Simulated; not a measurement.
# Calculated records

```
! title: Stretching the Os chain started as a zigzag
! method: DFT PBE, plane waves, PAW; relaxation at a fixed period (and 2 further levels or steps)
! program: unnamed code
! settings of one run: stretch 1.3, cutoff 420 eV, 1×1×17 k-mesh, Fermi-Dirac occupations, smearing width 0.05 eV, collinear spin, starting moments 1.5 1.5 μB
! cost: 20 runs, 9.5 min in all on 4 threads of Arm Neoverse V2, shared host (the runs of this entry)
! notes: The run is spin-polarised, with a total moment of 3.52 μB a cell (absolute 3.52). Values taken over the cell’s volume include its vacuum. Spin-orbit coupling is left out. Spin-orbit coupling is left out, which matters for the bands of heavy atoms. No search over magnetic orders was made; another may lie lower.
! relaxed cell length: 3.734 Å
! conductance at period × 0.88: 2.09 G₀
! conductance at period × 1.0: 3.00 G₀
! conductance at period × 1.13: 2.02 G₀
! conductance at period × 1.3: 5.00 G₀
! absolute moment at period × 0.88: 0 μB
! absolute moment at period × 1.0: 0 μB
! absolute moment at period × 1.3: 3.52 μB
CELL_PARAMETERS angstrom
9.00000 0.00000 0.00000
0.00000 7.50000 0.00000
0.00000 0.00000 4.85422
ATOMIC_POSITIONS crystal
Os 0.50003 0.50000 0.00000
Os 0.49997 0.50000 0.50000
```

[Logs are printed without paths, hosts, clocks, repeated set-up lines and the standing remarks that a program may print on its own settings, such as how far it seeks lower states.]

[Hosts, paths, dates, database ids (printed as entryN), source tags and the programs' standing remarks are cut or masked in the printed files.]
